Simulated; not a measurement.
# Ta7NbC4S8 (Ta on 88 % of the Nb sites, one arrangement): spectral function in the small cell's zone

Aim: the bands of Ta7NbC4S8 (Ta on 88 % of the Nb sites, one arrangement) unfolded onto the small cell's zone, to see what the second element does to them.

Program: an electronic-structure code. Level of theory: DFT, LDA, plane-wave PAW, default files, scalar-relativistic, in the first sound run; inputs show where later runs differ. Results are calculated unless marked as measured.

This is a report of a sequence of runs, with most program output left out.

The structure was built from a prototype and need not be the compound's stable phase.

## (1) The structure

The structure is trigonal, space group P3m1 (No. 156). The conventional cell has a = 6.569 Å, b = 6.569 Å, c = 8.789 Å, α = 90.00°, β = 90.00°, γ = 120.00°. Ta has 3 C at 2.27 Å and 3 S at 2.54 Å nearest. Nearest to Nb lie 3 C at 2.27 Å and 3 S at 2.54 Å. Nearest to Ta lie 3 C at 2.27 Å and 3 S at 2.54 Å. Nearest to S lie 3 Ta at 2.54 Å. S has 3 Ta at 2.54 Å nearest. It derives from Nb2CS2. How the cell was made: substitutional alloy; site: Nb; solute: Ta; fraction 0.875; sites picked by the rule 'layered', which a small cell need not show; lattice typed at the start. Farther neighbours and most contacts between anions are not listed.

## (2) Relaxing the atoms

Atoms near a foreign or missing neighbour move off the ideal sites, so they are relaxed first.

input.yaml

```yaml
crystal:
  lattice:
    - [3.2845439536, -5.6889970075, 0.0]
    - [-6.5690879074, 0.0, 0.0]
    - [0.0, 0.0, -8.7891078188]
  atoms:
    - { symbol: Ta, position: [0.3333333334, 0.1666666667, 0.141] }
    - { symbol: Nb, position: [0.8333333334, 0.1666666667, 0.141] }
    - { symbol: Ta, position: [0.3333333334, 0.6666666666, 0.141] }
    - { symbol: Ta, position: [0.8333333334, 0.6666666666, 0.141] }
    - { symbol: Ta, position: [0.1666666667, 0.3333333334, 0.859] }
    - { symbol: Ta, position: [0.6666666666, 0.3333333334, 0.859] }
    - { symbol: Ta, position: [0.1666666667, 0.8333333334, 0.859] }
    - { symbol: Ta, position: [0.6666666666, 0.8333333334, 0.859] }
    - { symbol: S, position: [0.3333333334, 0.1666666667, 0.667] }
    - { symbol: S, position: [0.8333333334, 0.1666666667, 0.667] }
    - { symbol: S, position: [0.3333333334, 0.6666666666, 0.667] }
    - { symbol: S, position: [0.8333333334, 0.6666666666, 0.667] }
    - { symbol: S, position: [0.1666666667, 0.3333333334, 0.333] }
    - { symbol: S, position: [0.6666666666, 0.3333333334, 0.333] }
    - { symbol: S, position: [0.1666666667, 0.8333333334, 0.333] }
    - { symbol: S, position: [0.6666666666, 0.8333333334, 0.333] }
    - { symbol: C, position: [0.5, 0.5, 0.0] }
    - { symbol: C, position: [0.0, 0.5, 0.0] }
    - { symbol: C, position: [0.5, 0.0, 0.0] }
    - { symbol: C, position: [0.0, 0.0, 0.0] }
kpoints:
  mp_grid: { grid: [6, 6, 4] }
scf:
  occupations: { method: fermi_dirac, width: 0.05 }
  n_extra_bands: 22
hamiltonian:
  xc: lda
  pseudopotentials: { kind: paw }
output:
  forces: true
relax:
  f_tol: 0.04
  max_steps: 40
```

Launch:

```console
$ dft run input.yaml --threads 4 --pin off --max-ram 12288MiB --backend cpu --events-out ev --progress --plain --runs-dir out
```

Wall time 62 s (4 threads of Arm Neoverse V1, shared host); peak memory 1.3 GiB; 3.9 min of CPU time.

Step by step:

| step | energy less that of the first step (eV) | largest force component (eV/Å) |
| --- | --- | --- |
| 1 | 0.0000 | 1.4242 |
| 2 | -1.0942 | 0.5859 |
| 3 | -1.1520 | 0.0939 |
| 4 | -1.1533 | 0.0274 |

Forces are held to the 6 operations that the run works with; a distortion that breaks them can't arise in this run.

The atoms that moved most (Å):

| atom | dx | dy | dz | length |
| --- | --- | --- | --- | --- |
| S10 | 0.000 | 0.000 | -0.170 | 0.170 |
| S12 | 0.000 | 0.005 | -0.170 | 0.170 |
| S9 | -0.004 | -0.003 | -0.170 | 0.170 |
| S11 | 0.004 | -0.003 | -0.170 | 0.170 |
| S15 | 0.000 | 0.000 | 0.169 | 0.169 |
| S16 | 0.005 | 0.003 | 0.166 | 0.166 |
| S13 | 0.000 | -0.006 | 0.166 | 0.166 |
| S14 | -0.005 | 0.003 | 0.166 | 0.166 |

Numbers from this step:

* free energy: -80169.1096 eV
* energy at zero smearing: -80169.0809 eV
* smearing term TS: 0.05722 eV
* Fermi energy: 11.96 eV
* symmetry operations: 6

The relaxation ends 58 meV an atom lower, with a largest force component of 0.027 eV/Å.

## (3) Effective bands

The supercell folds the bands of 4 small cells together. Projecting each state on the small cell's wave vectors undoes that and gives the initial-state part of what angle-resolved photoemission maps, without matrix elements.

input.yaml

```yaml
crystal:
  lattice:
    - [3.2845439536, -5.6889970075, 0.0]
    - [-6.5690879074, 1.0e-10, 0.0]
    - [0.0, 0.0, -8.7891078188]
  atoms:
    - { symbol: Ta, position: [0.333517502, 0.167035004, 0.1326345998] }
    - { symbol: Nb, position: [0.8333333333, 0.1666666667, 0.1312012168] }
    - { symbol: Ta, position: [0.333517502, 0.666482498, 0.1326345998] }
    - { symbol: Ta, position: [0.832964996, 0.666482498, 0.1326345998] }
    - { symbol: Ta, position: [0.1655725861, 0.3327862931, 0.8684000702] }
    - { symbol: Ta, position: [0.6672137069, 0.3327862931, 0.8684000702] }
    - { symbol: Ta, position: [0.1666666667, 0.8333333333, 0.8665172079] }
    - { symbol: Ta, position: [0.6672137069, 0.8344274139, 0.8684000702] }
    - { symbol: S, position: [0.33377771, 0.1675554201, 0.6863251742] }
    - { symbol: S, position: [0.8333333333, 0.1666666667, 0.6863479088] }
    - { symbol: S, position: [0.33377771, 0.66622229, 0.6863251742] }
    - { symbol: S, position: [0.8324445799, 0.66622229, 0.6863251742] }
    - { symbol: S, position: [0.1677765764, 0.3338882882, 0.3140921083] }
    - { symbol: S, position: [0.6661117118, 0.3338882882, 0.3140921083] }
    - { symbol: S, position: [0.1666666667, 0.8333333333, 0.3138231925] }
    - { symbol: S, position: [0.6661117118, 0.8322234236, 0.3140921083] }
    - { symbol: C, position: [0.5, 0.5, 0.0001185667] }
    - { symbol: C, position: [0.0015036913, 0.5030073825, -0.0007879834] }
    - { symbol: C, position: [0.4969926175, -0.0015036913, -0.0007879834] }
    - { symbol: C, position: [0.0015036913, -0.0015036913, -0.0007879834] }
kpoints:
  mp_grid: { grid: [6, 6, 4] }
scf:
  occupations: { method: fermi_dirac, width: 0.05 }
  n_extra_bands: 22
hamiltonian:
  xc: lda
  pseudopotentials: { kind: paw }
output:
  forces: true
  stress: true
  efg: { contact_densities: true }
  dos:
    projected:
      site_lists:
        Ta: [0, 2, 3, 4, 5, 6, 7]
        Nb: [1]
        S: [8, 9, 10, 11, 12, 13, 14, 15]
        C: [16, 17, 18, 19]
    de: 0.05
    e_range: [-30, 12]
    method: { smearing: { sigma: 0.1, scheme: gaussian } }
  eigenstates:
    kpoints:
      - [0.0, 0.0, 0.0]
      - [0.0, -0.1, 0.0]
      - [0.0, -0.2, 0.0]
      - [0.0, -0.3, 0.0]
      - [0.0, -0.4, 0.0]
      - [0.0, -0.5, 0.0]
      # [... 36 more points ...]
      - [0.444445, 0.27777833, -0.5]
      - [0.333334, 0.333334, -0.5]
    e_range: [-9.0, 4.0]
    unfold: { supercell_matrix: [[0, -2, 0], [-2, 0, 0], [0, 0, -1]] }
  write_density: true
  write_potential: true
  elf: true
  volumetric_format: npy
```

It took 1.8 min on 4 threads; peak memory 1.9 GiB.

Numbers from this step:

```yaml
pressure: -4.868 GPa
zero_of_energy: Fermi level
share_of_occupied_states_in_no_projected_shell: 0.0088 of the occupied states in the window
dos_at_the_fermi_level: 7.276 states/eV/cell
```

A(k,E), total over k along the path and E. Zero: Fermi level.

Values in eV⁻¹, 12 rows by 16 columns, each cell a mean:
```
2.2 2.5 2.0 2.1 1.7 1.7 1.7 2.6 2.4 1.8 1.9 2.5 1.6 1.8 1.5 2.4
2.4 1.3 2.2 1.7 1.8 0.6 0.9 1.3 2.0 2.7 2.5 1.5 2.1 1.9 1.9 0.9
0.6 1.6 0.5 0.1 0.1 1.9 0.7 0.3 0.8 0.3 0.8 1.5 0.7 0.1 0.1 1.6
2.5 0.3 0.1 0.1 0.4 0.5 1.3 1.8 2.2 3.0 2.3 0.6 0.1 0.1 0.3 0.5
2.6 2.3 1.0 0.9 0.7 0.1 0.1 0.5 2.2 2.3 1.8 1.7 1.0 1.0 0.7 0.1
1.8 1.9 2.7 2.8 1.2 0.2 0.8 2.2 2.0 2.3 2.5 2.8 2.9 2.7 1.5 0.1
0.5 1.6 0.8 0.4 1.9 2.9 2.4 1.7 0.9 0.3 1.4 1.3 1.0 0.5 1.5 3.0
1.0 1.6 2.4 3.1 3.2 1.9 2.2 2.0 0.9 1.0 0.2 1.1 2.0 3.0 3.3 2.1
1.8 1.2 1.8 1.5 1.3 2.2 2.1 1.3 1.6 1.7 1.7 1.5 1.9 1.5 1.3 2.2
0.4 1.2 0.7 0.2 0.5 1.4 1.1 1.3 0.6 0.1 0.1 0.7 0.9 0.2 0.2 1.3
0.7 0.1 0.3 0.9 0.7 0.1 0.1 0.1 0.5 0.9 0.9 0.4 0.2 0.9 0.9 0.1
0.0 0.0 0.0 0.1 0.0 0.0 0.0 0.0 0.0 0.0 0.0 0.0 0.0 0.1 0.0 0.0
```
Columns: k along the path (Å⁻¹) from 0 to 5.12 (not evenly spaced); rows upwards: E (eV) from -8.7 to 3.25.

Peaks of A(k,E) at the labelled points: for each region the eleven nearest the zero at most, each over 6 % of that point's highest, and the highest may be left out; weight and spread sum the levels within three half widths or 0.3 eV, so near peaks share levels. Peaks of the spectral function, the first 40 of 56 rows:

| point | weight on | E (eV) | A (1/eV) | weight near the peak | rms spread of levels (eV) |
| --- | --- | --- | --- | --- | --- |
| Γ | total | -6.9 | 3.605 | 0.899 | 0 |
| Γ | total | -5 | 7.937 | 1.997 | 0.014 |
| Γ | total | -4.32 | 3.828 | 1.001 | 0.026 |
| Γ | total | -2.24 | 7.903 | 1.999 | 0.014 |
| Γ | total | -1.18 | 4.524 | 0.999 | 0 |
| Γ | total | -0.84 | 8.309 | 1.988 | 0 |
| Γ | total | -0.16 | 10.23 | 2.992 | 0.037 |
| Γ | total | 1.82 | 6.082 | 2.874 | 0.144 |
| Γ | total | 2.1 | 4.625 | 2.022 | 0.13 |
| Γ | total | 3.16 | 6.565 | 1.979 | 0.07 |
| M | total | -3.94 | 4.268 | 0.999 | 0.003 |
| M | total | -2.46 | 4.965 | 2.001 | 0.084 |
| M | total | -2.3 | 5.343 | 3 | 0.145 |
| M | total | -2.12 | 4.875 | 2.001 | 0.094 |
| M | total | -1.6 | 4.085 | 0.999 | 0.007 |
| M | total | 1.76 | 3.441 | 1.029 | 0.047 |
| M | total | 2.2 | 3.245 | 0.979 | 0.057 |
| M | total | 2.86 | 4.547 | 1.516 | 0.076 |
| M | total | 3 | 3.462 | 1.995 | 0.133 |
| M | total | 3.16 | 2.77 | 1.34 | 0.121 |
| K | total | -5.98 | 6.164 | 1.91 | 0.074 |
| K | total | -5.18 | 4.807 | 2.076 | 0.102 |
| K | total | -5.02 | 4.787 | 1.999 | 0.09 |
| K | total | -3.76 | 12 | 2.984 | 0.007 |
| K | total | -3.24 | 8.059 | 1.999 | 0.012 |
| K | total | 0.78 | 11.11 | 2.96 | 0.02 |
| K | total | 3.02 | 6.032 | 1.968 | 0.065 |
| A | total | -7.14 | 2.578 | 1 | 0.104 |
| A | total | -5 | 7.922 | 1.997 | 0.014 |
| A | total | -3.24 | 4.078 | 0.997 | 0 |
| A | total | -2.56 | 4.432 | 1.004 | 0.008 |
| A | total | -2.22 | 8.168 | 2.003 | 0.018 |
| A | total | -0.84 | 8.071 | 1.987 | 0 |
| A | total | -0.24 | 8.161 | 1.998 | 0 |
| A | total | 0.3 | 4.188 | 0.993 | 0 |
| A | total | 1.82 | 6.985 | 2.876 | 0.122 |
| A | total | 2.04 | 4.76 | 2.557 | 0.12 |
| A | total | 3.22 | 7.214 | 1.979 | 0.07 |
| L | total | -4.4 | 5.107 | 2.997 | 0.109 |
| L | total | -4.18 | 8.045 | 2.997 | 0.109 |

The DOS has structure finer than the step of the table below, so its rows give means over 1 eV, whole bins alone (the curve runs from -16.2 to 3.02 eV). Peaks (eV: height): total -4.7: 30.8, -2.5: 21.4, 2.1: 17.7, 2.5: 20.1; S 3p -5.6: 6.20, -4.9: 8.22, -2.5: 13.2, -1.7: 6.28; Ta 5d -4.7: 10.4, -2.5: 5.04, 2.1: 11.6, 2.5: 13.4; C 2p -6.2: 2.72, -5.6: 3.44, -4.7: 10.1, 2.4: 1.83; S 3s -12.5: 13.5, -11.6: 2.89.

* holds the states left over by the projection beside any projected weight of its own, shared among the starred shells. DOS against E, zero at the Fermi level; means over each step; 7 of 11 lines; values in states/eV/cell:

| E (eV) | total | S 3p | Ta 5d | C 2p | S 3s | C 2s | Nb 4d |
| --- | --- | --- | --- | --- | --- | --- | --- |
| -15 | 0.0142 | 1.3e-4 | 1.3e-5 | 1.4e-5 | 0.00641 | 0.00105 | 0 |
| -14 | 2.44 | 0.0516 | 0.0301 | 0.0209 | 1.38 | 0.120 | 0.00364 |
| -13 | 10.1 | 0.242 | 1.15 | 0.0592 | 7.30 | 0.169 | 0.143 |
| -12 | 6.31 | 0.0663 | 0.978 | 0.0193 | 3.19 | 1.41 | 0.157 |
| -11 | 5.10 | 0.0273 | 1.09 | 0.0165 | 0.539 | 2.81 | 0.143 |
| -10 | 0 | 0 | 0 | 0 | 0 | 0 | 0 |
| -9 | 0 | 0 | 0 | 0 | 0 | 0 | 0 |
| -8 | 0.0420 | 0.00808 | 0.0122 | 0.0114 | 5.8e-4 | 9.3e-6 | 0.00247 |
| -7 | 3.78 | 0.649 | 1.16 | 1.10 | 0.156 | 0.0282 | 0.168 |
| -6 | 7.89 | 1.91 | 2.24 | 2.28 | 0.307 | 0.0498 | 0.298 |
| -5 | 17.7 | 5.84 | 5.47 | 4.59 | 0.174 | 0.0566 | 0.769 |
| -4 | 14.3 | 5.85 | 4.47 | 2.59 | 0.247 | 0.0758 | 0.675 |
| -3 | 15.1 | 8.94 | 3.78 | 0.838 | 0.391 | 0.115 | 0.600 |
| -2 | 12.9 | 7.87 | 2.87 | 0.918 | 0.272 | 0.118 | 0.494 |
| -1 | 6.22 | 2.61 | 2.35 | 0.598 | 0.0427 | 0.0228 | 0.418 |
| 0 | 5.09 | 1.67 | 2.37 | 0.419 | 0.0159 | 0.0132 | 0.471 |
| 1 | 5.10 | 1.03 | 3.07 | 0.303 | 0.0175 | 0.0121 | 0.517 |
| 2 | 13.9 | 1.26 | 8.85 | 1.27 | 0.134 | 0.0270 | 1.64 |

This run's widths, added to any smearing of the DOS itself: Gaussian 0.2 eV, Lorentzian 0.1 eV plus 0.08 an eV of depth. The intensity by binding energy, zero at the Fermi level; values in % of the maximum within 13 eV:

| binding energy (eV) | 21.2 eV | 100 eV | 1486.7 eV | 2150 eV | 5950 eV |
| --- | --- | --- | --- | --- | --- |
| -1 | 1.39 | 1.60 | 1.76 | 1.73 | 1.73 |
| 0 | 17.7 | 13.9 | 20.3 | 20.3 | 20.2 |
| 1 | 32.5 | 30.5 | 38.4 | 38.0 | 37.4 |
| 2 | 48.2 | 68.6 | 60.6 | 57.8 | 53.9 |
| 3 | 59.9 | 81.6 | 75.8 | 72.7 | 68.8 |
| 4 | 69.1 | 70.4 | 76.6 | 75.7 | 74.4 |
| 5 | 74.3 | 71.0 | 76.9 | 76.6 | 76.7 |
| 6 | 35.2 | 32.5 | 36.9 | 37.3 | 39.7 |
| 7 | 18.9 | 16.7 | 20.6 | 21.0 | 23.0 |
| 8 | 4.11 | 4.96 | 5.85 | 5.91 | 6.44 |
| 9 | 1.82 | 4.05 | 4.60 | 4.62 | 5.11 |
| 10 | 1.49 | 7.05 | 7.52 | 7.52 | 8.37 |
| 11 | 3.41 | 27.2 | 26.1 | 25.9 | 28.4 |
| 12 | - | 33.4 | 42.4 | 42.8 | 49.6 |
| 13 | - | 34.7 | 52.2 | 53.3 | 64.3 |
| 14 | - | 14.0 | 20.1 | 20.6 | 25.8 |
| 15 | - | 4.74 | 6.64 | 6.78 | 8.41 |
| 16 | - | 2.24 | 3.07 | 3.13 | 3.79 |

Maxima picked by a test of local sharpness, so broad peaks and shoulders can be missing; peaks within 0.45 eV of a curve's cut are left out. Valence peaks, by row:

| photon energy (eV) | binding energy (eV) | height (% of the maximum within 13 eV) | main shell | its share (%) |
| --- | --- | --- | --- | --- |
| 21.2 | 4.65 | 100 | Ta 5d | 58.84 |
| 21.2 | 2.5 | 67.82 | Ta 5d | 57.95 |
| 21.2 | 1.2 | 36.81 | Ta 5d | 62.8 |
| 21.2 | 0.6 | 39.53 | Ta 5d | 70.22 |
| 21.2 | 0.15 | 22.99 | Ta 5d | 68.93 |
| 100 | 12.6 | 40.05 | S 3s | 75.11 |
| 100 | 11.5 | 36.69 | C 2s | 58.05 |
| 100 | 4.65 | 89.59 | S 3p | 48.83 |
| 100 | 2.45 | 100 | S 3p | 76.93 |
| 100 | 0.65 | 31.28 | S 3p | 57.05 |
| 1487 | 12.65 | 60.13 | S 3s | 73.19 |
| 1487 | 4.65 | 100 | Ta 5d | 74.64 |
| 1487 | 2.5 | 86.89 | Ta 5d | 57.36 |
| 1487 | 1.2 | 43.08 | Ta 5d | 68.09 |
| 1487 | 0.6 | 46.01 | Ta 5d | 76.52 |
| 2150 | 12.65 | 61.25 | S 3s | 72.67 |
| 2150 | 4.65 | 100 | Ta 5d | 80.09 |
| 2150 | 2.5 | 82.63 | Ta 5d | 64.73 |
| 2150 | 1.2 | 42.11 | Ta 5d | 74.74 |
| 2150 | 0.6 | 46.15 | Ta 5d | 81.86 |
| 5950 | 12.65 | 72.93 | S 3s | 73.75 |
| 5950 | 4.65 | 100 | Ta 5d | 86.97 |
| 5950 | 2.5 | 76.88 | Ta 5d | 75.54 |
| 5950 | 1.2 | 40.55 | Ta 5d | 84.28 |
| 5950 | 0.6 | 46 | Ta 5d | 89.17 |

Shapes are the site's partial DOS without matrix elements, which overweights lines from ligand s bands. Intensity against emission energy less the core level's binding energy, zero at the Fermi level; read off at these points; 7 of 11 lines; values in % of the unpolarised maximum:

| emission energy less the core level's binding energy (eV) | Ta L-beta5 | Nb L-beta2 | S K-beta | S K-beta, E along x | S K-beta, E along y | S K-beta, E along z | S L2,3 |
| --- | --- | --- | --- | --- | --- | --- | --- |
| -16.0 | 11.7 | 3.71 | 0.523 | 0.502 | 0.502 | 0.564 | 4.72 |
| -15.0 | 15.1 | 5.61 | 0.754 | 0.711 | 0.711 | 0.839 | 11.1 |
| -14.0 | 19.5 | 9.53 | 1.32 | 1.23 | 1.23 | 1.50 | 36.0 |
| -13.0 | 24.2 | 16.1 | 2.07 | 1.86 | 1.86 | 2.49 | 90.9 |
| -12.0 | 28.1 | 20.1 | 1.85 | 1.62 | 1.62 | 2.31 | 61.6 |
| -11.0 | 30.5 | 18.3 | 1.65 | 1.58 | 1.58 | 1.79 | 21.4 |
| -10.0 | 33.1 | 13.8 | 1.86 | 1.85 | 1.85 | 1.87 | 7.01 |
| -9.0 | 38.2 | 14.1 | 2.69 | 2.73 | 2.73 | 2.61 | 3.57 |
| -8.0 | 47.9 | 20.8 | 5.01 | 5.17 | 5.17 | 4.69 | 2.56 |
| -7.0 | 62.3 | 36.6 | 12.1 | 12.3 | 12.3 | 11.9 | 4.34 |
| -6.0 | 79.2 | 59.2 | 27.5 | 29.3 | 29.3 | 24.1 | 6.31 |
| -5.0 | 93.7 | 88.9 | 57.0 | 63.4 | 63.4 | 44.3 | 4.37 |
| -4.2 | 99.5 | 100.0 | 67.8 | 66.4 | 66.4 | 70.7 | 5.51 |
| -4.0 | 99.9 | 99.5 | 70.0 | 66.5 | 66.5 | 77.1 | 5.79 |
| -3.9 | 100.0 | 99.0 | 71.5 | 67.2 | 67.2 | 80.2 | 5.91 |
| -3.0 | 96.4 | 93.4 | 92.7 | 84.9 | 84.9 | 108 | 8.04 |
| -2.6 | 92.8 | 90.0 | 99.8 | 92.6 | 92.6 | 114 | 8.70 |
| -2.0 | 85.7 | 80.5 | 81.1 | 75.1 | 75.1 | 93.1 | 5.85 |
| -1.0 | 70.8 | 64.5 | 38.0 | 36.7 | 36.7 | 40.4 | 1.51 |
| 0.0 | 54.2 | 41.6 | 15.2 | 14.1 | 14.1 | 15.6 | 0.581 |
| 1.0 | 39.2 | 18.6 | 4.56 | 4.30 | 4.30 | 4.84 | 0.324 |

Sums over each group's atoms; left-over states aren't shared out by site. Site centres, by row:

| group | element | shell | occupied states | centre of occupied part (eV) | centre up to the window's top (eV) |
| --- | --- | --- | --- | --- | --- |
| Ta | Ta | 6s | 3.847 | -9.617 | -8.561 |
| Ta | Ta | 5d | 26.52 | -4.709 | -1.902 |
| Nb | Nb | 5s | 0.5321 | -9.786 | -9.049 |
| Nb | Nb | 4d | 4.062 | -4.441 | -1.592 |
| S | S | 3s | 14.01 | -11.76 | -11.51 |
| S | S | 3p | 34.76 | -3.417 | -2.793 |
| C | C | 2s | 4.98 | -10.75 | -10.61 |
| C | C | 2p | 13.23 | -4.599 | -3.607 |

Window up to 3.0 eV. Shell moments, by row:

| element | shell | occupied states an atom | centre of occupied part (eV) | rms width of occupied part (eV) | centre up to the window's top (eV) | rms width up to the window's top (eV) |
| --- | --- | --- | --- | --- | --- | --- |
| C | 2s | 1.245 | -10.75 | 2.431 | -10.61 | 2.752 |
| C | 2p | 3.307 | -4.599 | 1.719 | -3.607 | 2.842 |
| Nb | 5s | 0.5321 | -9.786 | 3.96 | -9.049 | 4.799 |
| Nb | 5p* | 0.2669 | -5.332 | 3.652 | -3.071 | 4.578 |
| Nb | 4d | 4.062 | -4.441 | 3.166 | -1.592 | 3.973 |
| S | 3s | 1.751 | -11.76 | 2.861 | -11.51 | 3.386 |
| S | 3p | 4.345 | -3.417 | 1.764 | -2.793 | 2.38 |
| Ta | 6s | 0.5496 | -9.617 | 3.95 | -8.561 | 5.058 |
| Ta | 6p* | 0.2536 | -5.253 | 3.585 | -2.936 | 4.524 |
| Ta | 5d | 3.789 | -4.709 | 3.2 | -1.902 | 4.135 |

Shapes are the site's partial DOS without matrix elements, which overweights lines from ligand s bands. Emission peaks, by row:

| line | energy (eV) | height (%) |
| --- | --- | --- |
| Ta L-beta5 | -3.9 | 100 |
| Nb L-beta2 | -11.8 | 20.28 |
| Nb L-beta2 | -4.2 | 100 |
| S K-beta | -2.55 | 100 |
| S K-beta, E along x | -4.6 | 68.14 |
| S K-beta, E along x | -2.55 | 92.78 |
| S K-beta, E along y | -4.6 | 68.14 |
| S K-beta, E along y | -2.55 | 92.78 |
| S K-beta, E along z | -2.55 | 114.4 |
| S L2,3 | -12.7 | 100 |
| S L2,3 | -6.2 | 6.537 |
| S L2,3 | -2.55 | 8.748 |
| C K | -4.65 | 100 |
| C K | -2.45 | 23.56 |
| C K, E along x | -4.7 | 114.8 |
| C K, E along x | -2.45 | 19.94 |
| C K, E along x | -1.35 | 19.66 |
| C K, E along y | -4.7 | 114.8 |
| C K, E along y | -2.45 | 19.94 |
| C K, E along y | -1.35 | 19.66 |
| C K, E along z | -4.2 | 91.95 |

The broadened DOS, unweighted empty DOS by E, zero at the Fermi level; read off at these points:

E (eV), broadened DOS, unweighted empty DOS (states/eV/cell) and a bar:
```
    -0.93        0.0 
    -0.82        0.0 
    -0.72        0.0 
    -0.62        0.0 
    -0.53        0.1 
    -0.42        0.2 
    -0.33        0.5 #
    -0.23        1.1 ##
    -0.12        2.0 ####
    -0.03        3.0 ######
     0.07        4.1 #######
     0.17        4.8 #########
     0.28        5.1 #########
     0.38        5.2 #########
     0.47        5.1 #########
     0.57        5.0 #########
     0.68        5.1 #########
     0.78        5.3 ##########
     0.88        5.5 ##########
     0.97        5.6 ##########
     1.07        5.5 ##########
     1.18        5.3 ##########
     1.27        5.2 #########
     1.38        5.4 ##########
     1.48        6.2 ###########
     1.57        7.7 ##############
     1.68        9.8 ##################
     1.77       12.0 ######################
     1.88       13.8 #########################
     1.98       15.1 ############################
     2.08       15.7 #############################
     2.17       16.0 #############################
     2.27       16.2 ##############################
     2.38       16.4 ##############################
```

Electrostatic potential energy in the ac plane at fractional y = 0.167, with atoms of Ta and Nb and S within 0.2 Å of it. With pseudopotentials it is smooth inside the atoms' cores, unlike the true potential.

Ten even steps from '0' (-51 eV) to '9' (17 eV), each cell a mean:
```
888899999888899999
877899998877899998
766789998766789998
766789998766789998
877888888877888888
888875468888875468
999853437999853437
999844436999844436
999964347999964347
999987689999987679
999999999999999999
999999999999999999
999999999999999999
999999999999999999
999999999999999999
988999999988999999
888999999888999999
888888788888888888
899864457899864357
898740025899730015
898630004898610004
898740025899730015
899864357899863247
888887788888887788
```
Columns run along a (6.6 Å; values clipped at the 3rd and 97th percentile), rows up along c (8.8 Å). Atoms in or near the plane, at fractional coordinates: Ta at (0.33, 0.13), Nb at (0.83, 0.13), S at (0.33, 0.69), S at (0.83, 0.69).

[end of part 1 of 2]

[Logs are printed without paths, hosts, clocks, repeated set-up lines and the standing remarks that a program may print on its own settings, such as how far it seeks lower states.]

[Hosts, paths, dates, database ids (printed as entryN), source tags and the programs' standing remarks are cut or masked in the printed files.]

[Maps of the electrostatic potential energy from the program leave out the sawtooth potential of an applied field or a dipole correction, so their vacuum need not be flat; work functions include it.]
